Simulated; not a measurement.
## Honeycomb GaN monolayer in a perpendicular field

What dipole does a perpendicular field induce in the honeycomb GaN monolayer, and does the gap follow? A positive field points along +c.

Method: plane-wave DFT, PBE-D3(BJ), built-in PAW.

## (1) Starting point

The cell holds 2 atoms: 1 N and 1 Ga. Its edges and angles: a = 3.210 Å, b = 3.210 Å, c = 31.000 Å, α = 90.0°, β = 90.0°, γ = 120.0°. Vacuum lies along c.

As a file:

```cif
data_structure
_symmetry_space_group_name_H-M 'P 1'
_symmetry_Int_Tables_number 1
_cell_length_a 3.2100
_cell_length_b 3.2100
_cell_length_c 31.0000
_cell_angle_alpha 90.000
_cell_angle_beta 90.000
_cell_angle_gamma 120.000
_cell_volume 276.63
loop_
_atom_site_label
_atom_site_type_symbol
_atom_site_fract_x
_atom_site_fract_y
_atom_site_fract_z
_atom_site_occupancy
N1 N 0.66667 0.33333 0.50000 1
Ga2 Ga 0.33333 0.66667 0.50000 1
```

## (2) Relaxing the slab

The starting cell is a guess, so the in-plane lattice and the atoms are relaxed first, with the slab cut off from its images along the normal.

Input file input.yaml:

```yaml
crystal:
  lattice:
    - [3.21, 0.0, 0.0]
    - [-1.605, 2.7799415461, 0.0]
    - [0.0, 0.0, 31.0]
  atoms:
    - { symbol: "N", position: [0.6666666667, 0.3333333333, 0.5] }
    - { symbol: Ga, position: [0.3333333333, 0.6666666667, 0.5] }
  periodic: [true, true, false]
kpoints:
  mp_grid: { grid: [12, 12, 1] }
hamiltonian:
  xc: pbe
  dispersion: d3bj
scf:
  occupations: { method: fermi_dirac, width: 0.05 }
  convergence: { dr2_threshold: 1.0e-09 }
relax:
  f_tol: 0.004
  max_steps: 90
  cell: {}
output:
  write_potential: true
  write_density: true
  volumetric_format: npy
```

Started as:

```
> dft run input.yaml --threads 2 --pin off --max-ram 3072MiB --backend cpu --events-out ev --progress --plain --runs-dir out
```

Numbers of over 12 decimals in the logs are rounded to 6 here.

Log:

```text
Warning: relax.cell: scf.convergence.dr2_threshold = 1e-9 eV is looser than the 2e-10 eV advised for a relaxation that steers and ends on the stress (1e-10 eV for each atom of the cell: 2). What an SCF threshold leaves in a stress goes as its square root, and in the free energy as the threshold itself, and one threshold admits the most on a small cell: [figures from the program's tests cut] Set scf.convergence.dr2_threshold to 2e-10 eV or tighter. The threshold is an SCF's pass mark: one that does not reach it within its budget of iterations ends unconverged, or closes short of it on a stop that the run arms, and scf.convergence.dr2_threshold's page says what that costs each kind of run
Engine: dft, aarch64-unknown-linux-gnu
Pseudopotentials: kind: paw
Pseudopotential: N, paw, valence charge 5, recommended cutoff 420 eV (normal), N.paw
Pseudopotential: Ga, paw, valence charge 13, recommended cutoff 420 eV (normal), Ga.paw
Functional definition: PBE
  parameter kappa = 0.804
  parameter beta = 0.066725
  exchange = pbe_x(kappa = kappa, mu = beta*pi^2/3)
  correlation = pbe_c(beta = beta)
Crystal: 2 atoms, lattice volume = 276.632 Å³
Basis set: ecut = 420 eV, 5479 PW (Γ), exchange–correlation on 48×48×432 points (8 copies of the dense FFT grid, shifted against one another)
Bands: 13, of which v1, the nominal top of the filled ones, is band 9 counted from 1 (8 counted from 0)
Symmetry: 12 space group operations
Space group: P-6m2 (ITA 187), of the structure as read, at distance tolerance 6.5e-5 Å
k-points: 19 of 144 (time reversal used)
Non-local potential: N, projectors of the file, l = 0: 2, l = 1: 2, l = 2: 1
Non-local potential: Ga, projectors of the file, l = 0: 2, l = 1: 2, l = 2: 3, l = 3: 1
PAW form: soft (Blöchl's): semilocal exchange-correlation on the pseudo side does not see the compensation charge
PAW one-centre angular grid: N, 110 points (default); XC on 64 Gauss nodes
PAW one-centre angular grid: Ga, 590 points (default); XC on 64 Gauss nodes
Initial density: superposition of atomic densities (neutral atoms: chi_scale 0, normalization atom), corrected by the library's trained network
Initial wavefunctions: pseudopotential atomic-orbital guess
Functional: x = pbe(κ = 0.804, μ = 0.219515), c = pbe(β = 0.066725)
SCF iter   1: F=—  HF=-4167.381975 eV  |F-HF|=—  |Δ(HF+E_count)|=         —  Δρ=1.55e-3  dr2=5.63e-3  ethr=1.77e-3  ⟨swp⟩=7.6  Hψ=1806  notcnv=0
preconditioner: auto → none  [insulator: Δε(μ)=2.102 eV  Ē_g=15.935 eV  σ=0.050 eV  W_gap=1.00  n_scr=16 (ndim 8)  ℏωp=9.5 eV  f_vac=0.857  D(μ)=0.00/eV (n_scr^D=0)  ε∞_Penn≈1.4]
SCF iter   2: F=—  HF=-4167.382894 eV  |F-HF|=—  |Δ(HF+E_count)|=   9.19e-4  Δρ=9.05e-4  dr2=2.17e-3  ethr=3.13e-5  ⟨swp⟩=3.3  Hψ=724  notcnv=0
SCF iter   3: F=—  HF=-4167.382744 eV  |F-HF|=—  |Δ(HF+E_count)|=   1.51e-4  Δρ=3.61e-4  dr2=2.08e-4  ethr=1.21e-5  ⟨swp⟩=2.3  Hψ=385  notcnv=0
SCF iter   4: F=—  HF=-4167.383033 eV  |F-HF|=—  |Δ(HF+E_count)|=   2.90e-4  Δρ=4.24e-5  dr2=3.72e-6  ethr=1.16e-6  ⟨swp⟩=2.6  Hψ=512  notcnv=0
SCF iter   5: F=—  HF=-4167.383048 eV  |F-HF|=—  |Δ(HF+E_count)|=   1.40e-5  Δρ=1.62e-5  dr2=4.63e-7  ethr=2.07e-8  ⟨swp⟩=3.2  Hψ=578  notcnv=0
SCF iter   6: F=—  HF=-4167.383052 eV  |F-HF|=—  |Δ(HF+E_count)|=   4.53e-6  Δρ=7.98e-6  dr2=7.57e-8  ethr=2.57e-9  ⟨swp⟩=2.5  Hψ=513  notcnv=0
SCF iter   7: F=—  HF=-4167.383052 eV  |F-HF|=—  |Δ(HF+E_count)|=   2.12e-7  Δρ=1.69e-6  dr2=4.22e-9  ethr=4.20e-10  ⟨swp⟩=2.7  Hψ=511  notcnv=0
SCF iter   8: F=-4167.383052 eV  HF=-4167.383052 eV  |F-HF|=2.21e-9  |Δ(HF+E_count)|=   2.98e-9  Δρ=2.41e-7  dr2=9.23e-11  ethr=5.56e-12  ⟨swp⟩=9.7  Hψ=1610  notcnv=0
SCF 1 converged in 8 iterations: F = -4167.383052 eV  dr2 = 9.23e-11
  greatest PAW one-centre occupation: 0.996 electrons in one spin orbital (limit 2), on the Ga atom at site 1 (counted from 0), in its partial waves of l = 2
relax step   1: F+E_penalty+E_count = -4167.38305226 eV  Δ(F+E_penalty+E_count) = +0.000e0 eV  max|allowed force component| = 3.331e-16 eV/Å  Δτ_max = 0.0000 Å  P = -0.204 N/m  Ω = 276.632 Å³  fix = [c, alpha, beta]  reactions: c -0.000 N/m  (8 SCF iters, accepted)
Crystal: 2 atoms, lattice volume = 276.357 Å³
Initial density: handed on by an earlier stage of this run
Initial wavefunctions: those handed on with the density
iter 1 solved again at ethr=1.92e-7 eV; its pass at ethr=3.10e-3 eV (dr2=3.46e-5 eV) is discarded
SCF iter   1: F=—  HF=-4167.383208 eV  |F-HF|=—  |Δ(HF+E_count)|=         —  Δρ=9.91e-5  dr2=3.53e-5  ethr=1.92e-7  ⟨swp⟩=2.5  Hψ=1534  notcnv=0
preconditioner: auto → none  [insulator: Δε(μ)=2.178 eV  Ē_g=16.033 eV  σ=0.050 eV  W_gap=1.00  n_scr=16 (ndim 8)  ℏωp=9.5 eV  f_vac=0.855  D(μ)=0.00/eV (n_scr^D=0)  ε∞_Penn≈1.3]
SCF iter   2: F=—  HF=-4167.383206 eV  |F-HF|=—  |Δ(HF+E_count)|=   1.68e-6  Δρ=7.88e-5  dr2=1.60e-5  ethr=1.92e-7  ⟨swp⟩=2.1  Hψ=430  notcnv=0
SCF iter   3: F=—  HF=-4167.383204 eV  |F-HF|=—  |Δ(HF+E_count)|=   2.50e-6  Δρ=1.34e-5  dr2=2.46e-7  ethr=8.88e-8  ⟨swp⟩=3.1  Hψ=386  notcnv=0
SCF iter   4: F=—  HF=-4167.383202 eV  |F-HF|=—  |Δ(HF+E_count)|=   1.71e-6  Δρ=3.84e-6  dr2=3.01e-8  ethr=1.37e-9  ⟨swp⟩=2.8  Hψ=488  notcnv=0
SCF iter   5: F=—  HF=-4167.383202 eV  |F-HF|=—  |Δ(HF+E_count)|=   1.41e-8  Δρ=7.85e-7  dr2=1.32e-9  ethr=1.67e-10  ⟨swp⟩=2.6  Hψ=485  notcnv=0
SCF iter   6: F=-4167.383202 eV  HF=-4167.383202 eV  |F-HF|=1.32e-10  |Δ(HF+E_count)|=  2.37e-10  Δρ=2.22e-7  dr2=1.49e-10  ethr=5.56e-12  ⟨swp⟩=9.7  Hψ=1548  notcnv=0
SCF 2 converged in 6 iterations: F = -4167.383202 eV  dr2 = 1.49e-10
relax step   2: F+E_penalty+E_count = -4167.38320203 eV  Δ(F+E_penalty+E_count) = -1.498e-4 eV  max|allowed force component| = 5.551e-17 eV/Å  Δτ_max = 0.0000 Å  P = -0.105 N/m  Ω = 276.357 Å³  energy of the carried Pulay correction = +6.400e-5 eV  fix = [c, alpha, beta]  reactions: c -0.000 N/m  (6 SCF iters, accepted)
Crystal: 2 atoms, lattice volume = 276.065 Å³
iter 1 solved again at ethr=2.19e-7 eV; its pass at ethr=3.10e-3 eV (dr2=3.94e-5 eV) is discarded
SCF iter   1: F=—  HF=-4167.383308 eV  |F-HF|=—  |Δ(HF+E_count)|=         —  Δρ=1.06e-4  dr2=4.02e-5  ethr=2.19e-7  ⟨swp⟩=2.6  Hψ=1533  notcnv=0
preconditioner: auto → none  [insulator: Δε(μ)=2.187 eV  Ē_g=16.037 eV  σ=0.050 eV  W_gap=1.00  n_scr=16 (ndim 8)  ℏωp=9.5 eV  f_vac=0.855  D(μ)=0.00/eV (n_scr^D=0)  ε∞_Penn≈1.3]
SCF iter   2: F=—  HF=-4167.383305 eV  |F-HF|=—  |Δ(HF+E_count)|=   2.92e-6  Δρ=8.40e-5  dr2=1.81e-5  ethr=2.19e-7  ⟨swp⟩=2.1  Hψ=424  notcnv=0
SCF iter   3: F=—  HF=-4167.383301 eV  |F-HF|=—  |Δ(HF+E_count)|=   3.85e-6  Δρ=1.43e-5  dr2=2.78e-7  ethr=1.01e-7  ⟨swp⟩=3.1  Hψ=379  notcnv=0
SCF iter   4: F=—  HF=-4167.383301 eV  |F-HF|=—  |Δ(HF+E_count)|=   1.87e-7  Δρ=3.95e-6  dr2=3.16e-8  ethr=1.54e-9  ⟨swp⟩=2.8  Hψ=505  notcnv=0
SCF iter   5: F=—  HF=-4167.383301 eV  |F-HF|=—  |Δ(HF+E_count)|=   1.56e-8  Δρ=7.92e-7  dr2=1.35e-9  ethr=1.75e-10  ⟨swp⟩=2.4  Hψ=468  notcnv=0
SCF iter   6: F=-4167.383301 eV  HF=-4167.383301 eV  |F-HF|=7.73e-11  |Δ(HF+E_count)|=  2.46e-10  Δρ=2.21e-7  dr2=1.48e-10  ethr=5.56e-12  ⟨swp⟩=9.4  Hψ=1581  notcnv=0
SCF 3 converged in 6 iterations: F = -4167.383301 eV  dr2 = 1.48e-10
relax step   3: F+E_penalty+E_count = -4167.38330092 eV  Δ(F+E_penalty+E_count) = -9.889e-5 eV  max|allowed force component| = 2.591e-16 eV/Å  Δτ_max = 0.0000 Å  P = +0.001 N/m  Ω = 276.065 Å³  energy of the carried Pulay correction = +1.321e-4 eV  fix = [c, alpha, beta]  reactions: c +0.000 N/m  (6 SCF iters, accepted)
Initial wavefunctions: pseudopotential atomic-orbital guess (no wavefunctions were taken with the density)
iter 1 solved again at ethr=3.90e-8 eV; its pass at ethr=3.10e-3 eV (dr2=7.02e-6 eV) is discarded
SCF iter   1: F=—  HF=-4167.383146 eV  |F-HF|=—  |Δ(HF+E_count)|=         —  Δρ=3.46e-6  dr2=4.90e-9  ethr=3.90e-8  ⟨swp⟩=5.5  Hψ=3008  notcnv=0
preconditioner: auto → none  [insulator: Δε(μ)=2.184 eV  Ē_g=16.033 eV  σ=0.050 eV  W_gap=1.00  n_scr=16 (ndim 8)  ℏωp=9.5 eV  f_vac=0.855  D(μ)=0.00/eV (n_scr^D=0)  ε∞_Penn≈1.3]
SCF iter   2: F=—  HF=-4167.383152 eV  |F-HF|=—  |Δ(HF+E_count)|=   5.41e-6  Δρ=1.82e-6  dr2=2.14e-9  ethr=2.72e-11  ⟨swp⟩=3.8  Hψ=597  notcnv=0
SCF iter   3: F=—  HF=-4167.383152 eV  |F-HF|=—  |Δ(HF+E_count)|=   4.53e-9  Δρ=8.22e-7  dr2=1.23e-9  ethr=5.56e-12  ⟨swp⟩=14.6  Hψ=2035  notcnv=0
SCF iter   4: F=-4167.383152 eV  HF=-4167.383152 eV  |F-HF|=1.55e-11  |Δ(HF+E_count)|=  1.51e-10  Δρ=1.60e-7  dr2=3.67e-11  ethr=5.56e-12  ⟨swp⟩=8.9  Hψ=1560  notcnv=0
SCF 4 converged in 4 iterations: F = -4167.383152 eV  dr2 = 3.67e-11
relax step   4: F+E_penalty+E_count = -4167.38315163 eV  Δ(F+E_penalty+E_count) = +1.493e-4 eV  max|allowed force component| = 2.591e-16 eV/Å  Δτ_max = 0.0000 Å  P = -0.002 N/m  Ω = 276.065 Å³  fix = [c, alpha, beta]  reactions: c -0.000 N/m  stress off target by 2.01e-3 N/m on what of the cell is left free  SCF on the basis re-selected at this cell (its energy is not comparable with the rows above)  (4 SCF iters)
basis re-selected at this cell: Δ(F+E_penalty+E_count) = +1.493e-4 eV, ΔP = -0.003 N/m vs the last step (what re-selecting the basis moved, of the pressure what is left beyond the Pulay correction that the steps carried, after the strain that the cell walked since its last selection, with what the two solves' SCF thresholds leave and, on support functions, any second-order correction that the steps lacked; it is no m [...]
WARN: The output density's exchange-correlation potential varies sharply where the density is thin. Do not read a vacuum level from v_tot or v_xc, or from such a field of the output density. On a cell that repeats whose density bears no net charge and no dipole along the vacuum's axis use v_es (v_loc + v_h of the components); under efield.dipole_correction with no amplitude use v_es + v_field, which holds any externa [...]
SCF converged after 4 iterations
Free energy (F): -4167.383152 eV
Harris-Foulkes:  -4167.383152 eV  (|F-HF|=1.55e-11)
Internal energy: -4167.383152 eV  (E = F + TS)
E sigma→0 (E₀):  -4167.383152 eV
Fermi energy:    -4.169701 eV
--- Per-component energies (eV) ---
  E_band       = -269.286395
  E_kinetic    = 244.681953
  E_local      = -25797.176136  (includes V_loc(G=0)·N_el)
  E_nonlocal   = 472.863597
  E_hartree    = 12688.392966
  E_xc         = -127.763461
  E_vxc        = -132.514720  (∫ρ·V_xc dr)
  E_paw        = -2118.346307  (= ΣΔE_a)
  E_vpaw       = -433.926836  (= ΣTr[D̂ρ^β])
  E_aug_tail   = -0.000041  (compensation charges beyond the density's cutoff)
  E_ewald      = 10470.141258
  E_disp       = -0.176979  (pairwise vdW)
  E_smearing   = -0.000000  (= −TS)
  E_closure    = -0.000000  (closes the sum)
  Σ components = -4167.383152   (vs F -4167.383152, Δ=0.00e0)
--- Forces (eV/Å), atoms counted from 1 ---
  atom   1  N      0.00000000     0.00000000    -0.00000000
  atom   2  Ga     0.00000000    -0.00000000     0.00000000
  max |Σ_I F_I| component: 7.40e-17 eV/Å
--- 2D stress c σ (N/m, compression-positive) ---
       -0.002013      -0.000000       0.000000
       -0.000000      -0.002013       0.000000
        0.000000       0.000000      -0.000000
  P = ½ c Tr σ = -0.0020 N/m
--- Band table (eV; the first three rows and the last of 19) ---
  k-point 0: bands = [... 5 lower, -17.7487, -7.8771, -5.5809, -5.5809, -3.1095, -0.5289 (-0.5291°), -0.1613, 0.2746]
  k-point 1: bands = [... 5 lower, -17.7115, -7.7670, -6.2055, -5.7233, -2.6531, -0.4325 (-0.4326°), 0.0089, 0.4004]
  k-point 2: bands = [... 5 lower, -17.5943, -7.4482, -7.4456, -6.0909, -1.8671, -0.1811 (-0.1812°), 0.4748, 0.7724]
  k-point 18: bands = [... 5 lower, -16.2122, -10.8471, -9.5523, -5.2934, -0.2088, 2.1251, 3.5927, 4.0704]
  ° read free of the cell's end (the report's vacuum.weakly_bound_levels)
--- Relaxed structure (3 steps of the walk, 3 accepted, 1 SCFs on fresh bases) ---
  F+E_penalty+E_count = -4167.38315163 eV   max|allowed force component| = 2.591e-16 eV/Å   (the final SCF, on the basis selected at the relaxed cell)
  cell:  # Å, volume = 276.0646 Å³
    - [3.206707, -1.828205392894946e-19, 0]
    - [-1.603353, 2.777089, 0]
    - [0, 0, 31.0]
  atoms:
    - { symbol: N, position: [0.666667, 0.333333, 0.5] }
    - { symbol: Ga, position: [0.333333, 0.666667, 0.5] }
```

It took 11 s on 2 threads of Arm Neoverse V2, shared host; peak memory 0.47 GiB; 22 s of CPU time.

The steps of the relaxation:

| step | energy less that of the first step (eV) | largest force component (eV/Å) | volume (Å³) |
| --- | --- | --- | --- |
| 1 | 0.0000 | 0.0000 | 276.63 |
| 2 | -0.0001 | 0.0000 | 276.36 |
| 3 | -0.0002 | 0.0000 | 276.06 |
| 4* | -0.0001 | 0.0000 | 276.06 |

Relaxation steps marked * repeat the geometry before them on a plane-wave basis chosen anew for their cell, so energy and pressure can jump there.

Forces are held to the 12 operations that the run works with; a distortion that breaks them can't arise in this run.

| cell as run | before | after | change |
| --- | --- | --- | --- |
| a (Å) | 3.210 | 3.207 | -0.1 % |
| b (Å) | 3.210 | 3.207 | -0.1 % |

The relaxed structure:

```cif
data_structure
_symmetry_space_group_name_H-M 'P 1'
_symmetry_Int_Tables_number 1
_cell_length_a 3.2067
_cell_length_b 3.2067
_cell_length_c 31.0000
_cell_angle_alpha 90.000
_cell_angle_beta 90.000
_cell_angle_gamma 120.000
_cell_volume 276.06
loop_
_atom_site_label
_atom_site_type_symbol
_atom_site_fract_x
_atom_site_fract_y
_atom_site_fract_z
_atom_site_occupancy
N1 N 0.66667 0.33333 0.50000 1
Ga2 Ga 0.33333 0.66667 0.50000 1
```

This step gave:

```yaml
gap_on_the_k_mesh: 2.184 eV
```

The lattice constant a goes from 3.210 to 3.207 Å.

(Part 1 of 2 ends here.)

[Logs are printed without paths, hosts, clocks, repeated set-up lines and the standing remarks that a program may print on its own settings, such as how far it seeks lower states.]

[Hosts, paths, dates, database ids (printed as entryN), source tags and the programs' standing remarks are cut or masked in the printed files.]

[Maps of the electrostatic potential energy from the program leave out the sawtooth potential of an applied field or a dipole correction, so their vacuum need not be flat; planar profiles and work functions include it.]
